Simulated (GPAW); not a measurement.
## The basis that the transmission of a Ga chain with one P atom in line needs

Aim: T(E), conductance and thermopower of a Ga chain with one P atom in line, and what cheaper settings cost in accuracy.

Calculated with GPAW 26.7.0; GPAW LCAO, PAW setups; Landauer transmission from Green's functions with principal layers (ASE), zero bias.

Most raw output is cut from this account.

## Step 1: Starting point

The cell holds 11 atoms: 10 Ga and 1 P. Its edges and angles: a = 9.000 Å, b = 9.000 Å, c = 27.472 Å, α = 90.0°, β = 90.0°, γ = 90.0°. Regions: left lead, 5 atoms (5 Ga); channel, 1 atom (1 P); right lead, 5 atoms (5 Ga). Vacuum lies along a and b. The structure is stacked along c, and the current runs across the ab planes.

## Step 2: Double-zeta polarised basis

The script solves lead and junction separately, takes H and S in the orbital basis, and joins semi-infinite leads through their self-energies; the dzp basis is the working standard.

run.py reads:

```python
import json
import numpy as np
from ase import Atoms
from ase.transport.calculators import TransportCalculator
from gpaw import GPAW, FermiDirac
from gpaw.lcao.tools import get_lcao_hamiltonian
from scipy.linalg import eigh

# The junction with lead layers at both ends, along the third cell vector
device = Atoms(
    ['Ga', 'Ga', 'Ga', 'Ga', 'Ga', 'P', 'Ga', 'Ga', 'Ga', 'Ga', 'Ga'],
    positions=[
        [4.50000, 4.50000, 1.27500],
        [4.50000, 4.50000, 3.82500],
        [4.50000, 4.50000, 6.37500],
        [4.50000, 4.50000, 8.92500],
        [4.50000, 4.50000, 11.47500],
        [4.50000, 4.50000, 13.73580],
        [4.50000, 4.50000, 15.99660],
        [4.50000, 4.50000, 18.54660],
        [4.50000, 4.50000, 21.09660],
        [4.50000, 4.50000, 23.64660],
        [4.50000, 4.50000, 26.19660]],
    cell=[[9.0, 0.0, 0.0], [0.0, 9.0, 0.0], [0.0, 0.0, 27.4716]],
    pbc=True)

# One principal layer of the lead: the first 3 atoms of the device
lead = Atoms(
    ['Ga', 'Ga', 'Ga'],
    positions=[
        [4.50000, 4.50000, 1.27500],
        [4.50000, 4.50000, 3.82500],
        [4.50000, 4.50000, 6.37500]],
    cell=[[9.0, 0.0, 0.0], [0.0, 9.0, 0.0], [0.0, 0.0, 7.65]],
    pbc=True)

settings = dict(mode='lcao', basis='dzp', xc='PBE', h=0.2,
                occupations=FermiDirac(0.1), maxiter=250,
                mixer=dict(beta=0.1, nmaxold=8, weight=100.0),
                convergence=dict(density=0.0001))
energies = np.arange(-2, 2 + 1e-9, 0.05)
eta = 0.0001
n1, n2 = 1, 1
# k and -k transmit alike, so half of the mesh across the current serves
mesh = [(i, j) for i in range(n1) for j in range(n2) if (i, j) <= (-i % n1, -j % n2)]
weights = np.array([1 if (i, j) == (-i % n1, -j % n2) else 2 for i, j in mesh]) / (n1 * n2)

# [... helper functions left out ...]
fermi_lead = ground_state(lead, (1, 1, 15), 'lead.txt')
fermi_device = ground_state(device, (1, 1, 3), 'device.txt')
# [... loop over the mesh left out, but for ...]
        # Shift the lead onto the potential of the device's first layer
        shift = ((H[:, 0, 0] - H0[:, 0, 0]) / S0[0, 0]).real.mean()
# [...]
kT = 8.617333e-5 * 500
bias = [0.1, 0.2, 0.5, 1.0, 1.5, 2.0]
# [... integrals and printing left out ...]
```

On the command line:

```sh
$ OMP_NUM_THREADS=1 OPENBLAS_NUM_THREADS=1 python run.py
```

Wall time 32 s (1 thread of Arm Neoverse V2, shared host); peak memory 0.93 GiB.

Numbers from this step:

```
conductance                                    : 1.759 G₀
largest coupling past the next principal layer : 6.03e-5 eV
largest misfit of the first principal layer    : 0.06816 eV
shift that aligns the lead                     : -0.03096 eV
basis functions of the junction                : 143
basis functions of a principal layer           : 39
transmission at the Fermi level (one spin)     : 1.833
```

One spin. Table of transmission, zone mean by energy, zero at the Fermi level:

| energy (eV) | transmission, zone mean |
| --- | --- |
| -2.00 | 0.858 |
| -1.90 | 0.863 |
| -1.80 | 0.871 |
| -1.70 | 0.886 |
| -1.55 | 0.985 |
| -1.45 | 0.506 |
| -1.35 | 0.760 |
| -1.25 | 0.795 |
| -1.15 | 0.810 |
| -1.05 | 0.818 |
| -0.90 | 0.826 |
| -0.80 | 0.830 |
| -0.70 | 0.833 |
| -0.60 | 0.835 |
| -0.50 | 0.837 |
| -0.40 | 0.839 |
| -0.25 | 0.901 |
| -0.15 | 1.35 |
| -0.05 | 1.77 |
| 0.00 | 1.83 |
| 0.05 | 1.84 |
| 0.15 | 1.78 |
| 0.25 | 1.72 |
| 0.40 | 1.69 |
| 0.50 | 1.70 |
| 0.60 | 1.74 |
| 0.70 | 1.78 |
| 0.80 | 1.84 |
| 0.90 | 1.90 |
| 1.05 | 1.99 |
| 1.15 | 2.05 |
| 1.25 | 2.11 |
| 1.35 | 2.18 |
| 1.45 | 2.24 |
| 1.55 | 2.31 |
| 1.70 | 2.41 |
| 1.80 | 2.47 |
| 1.90 | 2.53 |
| 2.00 | 2.58 |

Not self-consistent under bias; the bias window is split evenly. The current through one cell, from the zero-bias transmission by bias:

| bias (V) | current through one cell, from the zero-bias transmission (μA) |
| --- | --- |
| 0.100 | 13.6 |
| 0.200 | 26.7 |
| 0.500 | 61.7 |
| 1.000 | 112 |
| 1.500 | 162 |
| 2.000 | 214 |

Transmission of the three most open eigenchannels against energy, zero at the Fermi level:

| energy (eV) | channel 1 | channel 2 | channel 3 |
| --- | --- | --- | --- |
| -2.000 | 0.858 | 4.9e-12 | 0 |
| -1.800 | 0.871 | 4.8e-12 | 0 |
| -1.600 | 0.926 | 4.6e-12 | 0 |
| -1.400 | 0.710 | 4.5e-12 | 0 |
| -1.200 | 0.804 | 4.4e-12 | 0 |
| -1.000 | 0.821 | 4.3e-12 | 0 |
| -0.800 | 0.830 | 4.1e-12 | 0 |
| -0.600 | 0.835 | 4.0e-12 | 0 |
| -0.400 | 0.839 | 8.0e-12 | 8.0e-12 |
| -0.200 | 0.842 | 0.117 | 0.117 |
| 0.000 | 0.845 | 0.494 | 0.494 |
| 0.200 | 0.846 | 0.448 | 0.448 |
| 0.400 | 0.848 | 0.420 | 0.420 |
| 0.600 | 0.849 | 0.445 | 0.445 |
| 0.800 | 0.849 | 0.494 | 0.494 |
| 1.000 | 0.850 | 0.552 | 0.552 |
| 1.200 | 0.851 | 0.614 | 0.614 |
| 1.400 | 0.853 | 0.678 | 0.678 |
| 1.600 | 0.855 | 0.744 | 0.744 |
| 1.800 | 0.858 | 0.806 | 0.806 |
| 2.000 | 0.861 | 0.859 | 0.859 |

Couplings past the next layer reach 6.0e-5 eV, small enough to drop; the matrix elements of the cell's first layer differ from the bulk lead's by up to 0.068 eV. That layer keeps its own values in the calculation, and only beyond it is the lead taken as perfect. The Fermi levels of lead and junction count from different zeros of potential, one for each periodic cell; with both set to zero, the small remaining shift is what aligns them. By hand: G = 1.759 × 77.48 μS = 136 μS, a resistance of 7.34 kΩ; at 0.1 V a linear junction would pass 13.6 μA, and the integral over the bias window gives 13.6 μA.

## Step 3: GPAW, szp: basis = "szp(dzp)"

One radial function a shell plus polarisation makes the matrices smaller; the question is what that costs.

Changes to run.py since step 2:

```diff
@@ -36,3 +36,3 @@
 
-settings = dict(mode='lcao', basis='dzp', xc='PBE', h=0.2,
+settings = dict(mode='lcao', basis='szp(dzp)', xc='PBE', h=0.2,
                 occupations=FermiDirac(0.1), maxiter=250,
```

Wall time 27 s (1 thread); peak memory 0.92 GiB.

This step gave:

* conductance: 1.689 G₀
* largest coupling past the next principal layer: 5.81e-5 eV
* largest misfit of the first principal layer: 0.07415 eV
* shift that aligns the lead: -0.04167 eV
* basis functions of the junction: 99
* basis functions of a principal layer: 27
* transmission at the Fermi level (one spin): 1.778

One spin. The transmission, zone mean by energy, zero at the Fermi level:

| energy (eV) | transmission, zone mean |
| --- | --- |
| -2.00 | 0.927 |
| -1.90 | 0.949 |
| -1.80 | 0.985 |
| -1.70 | 2.9e-6 |
| -1.55 | 6.0e-6 |
| -1.45 | 0.216 |
| -1.35 | 0.580 |
| -1.25 | 0.674 |
| -1.15 | 0.718 |
| -1.05 | 0.742 |
| -0.90 | 0.765 |
| -0.80 | 0.774 |
| -0.70 | 0.782 |
| -0.60 | 0.787 |
| -0.50 | 0.792 |
| -0.40 | 0.796 |
| -0.25 | 0.829 |
| -0.15 | 1.21 |
| -0.05 | 1.71 |
| 0.00 | 1.78 |
| 0.05 | 1.77 |
| 0.15 | 1.70 |
| 0.25 | 1.64 |
| 0.40 | 1.63 |
| 0.50 | 1.66 |
| 0.60 | 1.70 |
| 0.70 | 1.76 |
| 0.80 | 1.81 |
| 0.90 | 1.87 |
| 1.05 | 1.96 |
| 1.15 | 2.02 |
| 1.25 | 2.09 |
| 1.35 | 2.16 |
| 1.45 | 2.23 |
| 1.55 | 2.31 |
| 1.70 | 2.41 |
| 1.80 | 2.48 |
| 1.90 | 2.53 |
| 2.00 | 2.59 |

Not self-consistent under bias; the bias window is split evenly. The current through one cell, from the zero-bias transmission by bias:

| bias (V) | current through one cell, from the zero-bias transmission (μA) |
| --- | --- |
| 0.100 | 13.0 |
| 0.200 | 25.6 |
| 0.500 | 58.6 |
| 1.000 | 106 |
| 1.500 | 155 |
| 2.000 | 206 |

Table of transmission of the three most open eigenchannels by energy, zero at the Fermi level:

| energy (eV) | channel 1 | channel 2 | channel 3 |
| --- | --- | --- | --- |
| -2.00 | 0.927 | 0 | 0 |
| -1.85 | 0.965 | 0 | 0 |
| -1.70 | 2.9e-6 | 0 | 0 |
| -1.60 | 1.1e-6 | 0 | 0 |
| -1.45 | 0.216 | 0 | 0 |
| -1.30 | 0.638 | 0 | 0 |
| -1.15 | 0.718 | 0 | 0 |
| -1.05 | 0.742 | 0 | 0 |
| -0.90 | 0.765 | 0 | 0 |
| -0.75 | 0.778 | 0 | 0 |
| -0.60 | 0.787 | 0 | 0 |
| -0.50 | 0.792 | 0 | 0 |
| -0.35 | 0.797 | 4.4e-11 | 4.4e-11 |
| -0.20 | 0.802 | 0.0770 | 0.0770 |
| -0.05 | 0.805 | 0.450 | 0.450 |
| 0.00 | 0.806 | 0.486 | 0.486 |
| 0.05 | 0.807 | 0.484 | 0.484 |
| 0.20 | 0.809 | 0.427 | 0.427 |
| 0.35 | 0.811 | 0.407 | 0.407 |
| 0.50 | 0.812 | 0.423 | 0.423 |
| 0.60 | 0.813 | 0.445 | 0.445 |
| 0.75 | 0.814 | 0.485 | 0.485 |
| 0.90 | 0.814 | 0.527 | 0.527 |
| 1.05 | 0.815 | 0.572 | 0.572 |
| 1.15 | 0.815 | 0.603 | 0.603 |
| 1.30 | 0.816 | 0.654 | 0.654 |
| 1.45 | 0.817 | 0.709 | 0.709 |
| 1.60 | 0.817 | 0.763 | 0.763 |
| 1.70 | 0.818 | 0.797 | 0.797 |
| 1.85 | 0.844 | 0.844 | 0.819 |
| 2.00 | 0.883 | 0.883 | 0.820 |

The conductance, 1.69 G₀, lies 4.0 % below that of the dzp run.

## Step 4: GPAW, sz: basis = "sz(dzp)"

One function for each valence shell of the setup, as for a first survey of a large system.

Changes to run.py since step 3:

```diff
@@ -36,3 +36,3 @@
 
-settings = dict(mode='lcao', basis='szp(dzp)', xc='PBE', h=0.2,
+settings = dict(mode='lcao', basis='sz(dzp)', xc='PBE', h=0.2,
                 occupations=FermiDirac(0.1), maxiter=250,
```

Elapsed: 20 s, on 1 thread; peak memory 0.84 GiB.

This step gave:

```
conductance                                    : 1.654 G₀
largest coupling past the next principal layer : 5.75e-5 eV
largest misfit of the first principal layer    : 0.06052 eV
shift that aligns the lead                     : -0.04827 eV
basis functions of the junction                : 44
basis functions of a principal layer           : 12
transmission at the Fermi level (one spin)     : 1.748
```

One spin. Table of transmission, zone mean by energy, zero at the Fermi level:

| energy (eV) | transmission, zone mean |
| --- | --- |
| -2.000 | 0.923 |
| -1.800 | 0.997 |
| -1.600 | 1.0e-4 |
| -1.400 | 0.586 |
| -1.200 | 0.699 |
| -1.000 | 0.735 |
| -0.800 | 0.752 |
| -0.600 | 0.762 |
| -0.400 | 0.767 |
| -0.200 | 0.923 |
| 0.000 | 1.75 |
| 0.200 | 1.60 |
| 0.400 | 1.55 |
| 0.600 | 1.61 |
| 0.800 | 1.70 |
| 1.000 | 1.79 |
| 1.200 | 1.90 |
| 1.400 | 2.02 |
| 1.600 | 2.16 |
| 1.800 | 2.30 |
| 2.000 | 2.42 |

The conductance, 1.65 G₀, lies 6.0 % below that of the dzp run.

## Step 5: LDA in the dzp basis: xc = "LDA"

Back in the dzp basis, the functional changes from PBE to LDA, to set the spread between functionals beside that between bases.

Changes to run.py since step 4:

```diff
@@ -36,3 +36,3 @@
 
-settings = dict(mode='lcao', basis='sz(dzp)', xc='PBE', h=0.2,
+settings = dict(mode='lcao', basis='dzp', xc='LDA', h=0.2,
                 occupations=FermiDirac(0.1), maxiter=250,
```

Wall time 26 s (1 thread); peak memory 0.94 GiB.

Numbers from this step:

| Quantity | Value |
| --- | --- |
| conductance | 1.774 G₀ |
| largest coupling past the next principal layer | 5.91e-5 eV |
| largest misfit of the first principal layer | 0.06869 eV |
| shift that aligns the lead | -0.03737 eV |
| basis functions of the junction | 143 |
| basis functions of a principal layer | 39 |
| transmission at the Fermi level (one spin) | 1.855 |

One spin. Table of transmission, zone mean by energy, zero at the Fermi level:

| energy (eV) | transmission, zone mean |
| --- | --- |
| -2.00 | 0.898 |
| -1.85 | 0.925 |
| -1.70 | 0.988 |
| -1.60 | 2.1e-6 |
| -1.45 | 0.279 |
| -1.30 | 0.691 |
| -1.15 | 0.757 |
| -1.05 | 0.778 |
| -0.90 | 0.798 |
| -0.75 | 0.811 |
| -0.60 | 0.820 |
| -0.50 | 0.825 |
| -0.35 | 0.831 |
| -0.20 | 1.05 |
| -0.05 | 1.78 |
| 0.00 | 1.86 |
| 0.05 | 1.86 |
| 0.20 | 1.76 |
| 0.35 | 1.71 |
| 0.50 | 1.73 |
| 0.60 | 1.76 |
| 0.75 | 1.84 |
| 0.90 | 1.92 |
| 1.05 | 2.01 |
| 1.15 | 2.07 |
| 1.30 | 2.17 |
| 1.45 | 2.27 |
| 1.60 | 2.37 |
| 1.70 | 2.44 |
| 1.85 | 2.53 |
| 2.00 | 2.61 |

The conductance, 1.77 G₀, lies 0.9 % above that of the dzp run.

## Step 6: The ladder

Times are for 1 thread of Arm Neoverse V2, shared host. The runs compared:

| no. | run | conductance (G₀) | time | memory (GiB) |
| --- | --- | --- | --- | --- |
| 1 | dzp | 1.759 | 32 s | 0.93 |
| 2 | szp | 1.689 | 27 s | 0.92 |
| 3 | sz | 1.654 | 20 s | 0.84 |
| 4 | dzp LDA | 1.774 | 26 s | 0.94 |

## Step 7: Comparison

The curves are compared point by point over the common energies.

This step: comparison of transmission and cost over codes and levels (GPAW 26.7.0).

Ladder, by row:

| step | code | T at the Fermi level (sum over the listed spins) | conductance (G0) | r.m.s. T(E) from the first | wall time (s) | peak memory (GiB) | threads |
| --- | --- | --- | --- | --- | --- | --- | --- |
| dzp | GPAW | 1.833 | 1.759 | 0 | 32.48 | 0.93 | 1 |
| szp | GPAW | 1.778 | 1.689 | 0.2187 | 26.84 | 0.92 | 1 |
| sz | GPAW | 1.748 | 1.654 | 0.2645 | 19.53 | 0.84 | 1 |
| dzp-LDA | GPAW | 1.855 | 1.774 | 0.1865 | 26.21 | 0.94 | 1 |

The transmission, zone mean, sum over the listed spins by energy, zero at the Fermi level:

| energy (eV) | dzp | szp | sz | dzp-LDA |
| --- | --- | --- | --- | --- |
| -2.000 | 0.858 | 0.927 | 0.923 | 0.898 |
| -1.800 | 0.871 | 0.985 | 0.997 | 0.940 |
| -1.700 | 0.886 | 2.9e-6 | 1.1e-6 | 0.988 |
| -1.600 | 0.926 | 1.1e-6 | 1.0e-4 | 2.1e-6 |
| -1.550 | 0.985 | 6.0e-6 | 8.5e-6 | 3.7e-6 |
| -1.400 | 0.710 | 0.474 | 0.586 | 0.545 |
| -1.200 | 0.804 | 0.699 | 0.699 | 0.742 |
| -1.000 | 0.821 | 0.751 | 0.735 | 0.786 |
| -0.800 | 0.830 | 0.774 | 0.752 | 0.807 |
| -0.600 | 0.835 | 0.787 | 0.762 | 0.820 |
| -0.400 | 0.839 | 0.796 | 0.767 | 0.829 |
| -0.200 | 1.08 | 0.956 | 0.923 | 1.05 |
| 0.000 | 1.83 | 1.78 | 1.75 | 1.86 |
| 0.200 | 1.74 | 1.66 | 1.60 | 1.76 |
| 0.400 | 1.69 | 1.63 | 1.55 | 1.71 |
| 0.600 | 1.74 | 1.70 | 1.61 | 1.76 |
| 0.800 | 1.84 | 1.81 | 1.70 | 1.87 |
| 1.000 | 1.96 | 1.93 | 1.79 | 1.98 |
| 1.200 | 2.08 | 2.06 | 1.90 | 2.10 |
| 1.400 | 2.21 | 2.20 | 2.02 | 2.23 |
| 1.600 | 2.34 | 2.34 | 2.16 | 2.37 |
| 1.800 | 2.47 | 2.48 | 2.30 | 2.50 |
| 2.000 | 2.58 | 2.59 | 2.42 | 2.61 |

## Step 8: Smearing 0.2, mixing 0.02, mixing history 3: width = 0.2, beta = 0.02, nmaxold = 3 and align = false

Smearing helps the SCF of a metal converge, but it blurs occupations at band edges near the Fermi level. Mixing changes the road to self-consistency, not its end. The mixing history changes the road to self-consistency, not its end. Without the shift, lead and junction are matched by their Fermi levels alone.

This step: GPAW LCAO, PAW setups; Landauer transmission from Green's functions with principal layers (ASE), zero bias (GPAW 26.7.0).

Changes to run.py since step 5:

```diff
@@ -36,5 +36,5 @@
 
-settings = dict(mode='lcao', basis='dzp', xc='LDA', h=0.2,
-                occupations=FermiDirac(0.1), maxiter=250,
-                mixer=dict(beta=0.1, nmaxold=8, weight=100.0),
+settings = dict(mode='lcao', basis='dzp', xc='PBE', h=0.2,
+                occupations=FermiDirac(0.2), maxiter=250,
+                mixer=dict(beta=0.02, nmaxold=3, weight=100.0),
                 convergence=dict(density=0.0001))
@@ -51,4 +51,4 @@
 # [... loop over the mesh left out, but for ...]
-        # Shift the lead onto the potential of the device's first layer
-        shift = ((H[:, 0, 0] - H0[:, 0, 0]) / S0[0, 0]).real.mean()
+        # Lead and device are aligned by their Fermi levels alone
+        shift = 0.0
 # [...]
```

The job ended after 53 s (1 thread; peak memory 0.82 GiB).

Numbers from this step:

- conductance: 1.494 G₀
- largest coupling past the next principal layer: 6.02e-5 eV
- largest misfit of the first principal layer: 0.02977 eV
- shift that aligns the lead: 0 eV
- transmission at the Fermi level (one spin): 1.516

(Continued in part 2 of 2.)

[Logs are printed without paths, hosts, clocks, repeated set-up lines and the standing remarks that a program may print on its own settings, such as how far it seeks lower states.]

[Hosts, paths, dates, database ids (printed as entryN), source tags and the programs' standing remarks are cut or masked in the printed files.]
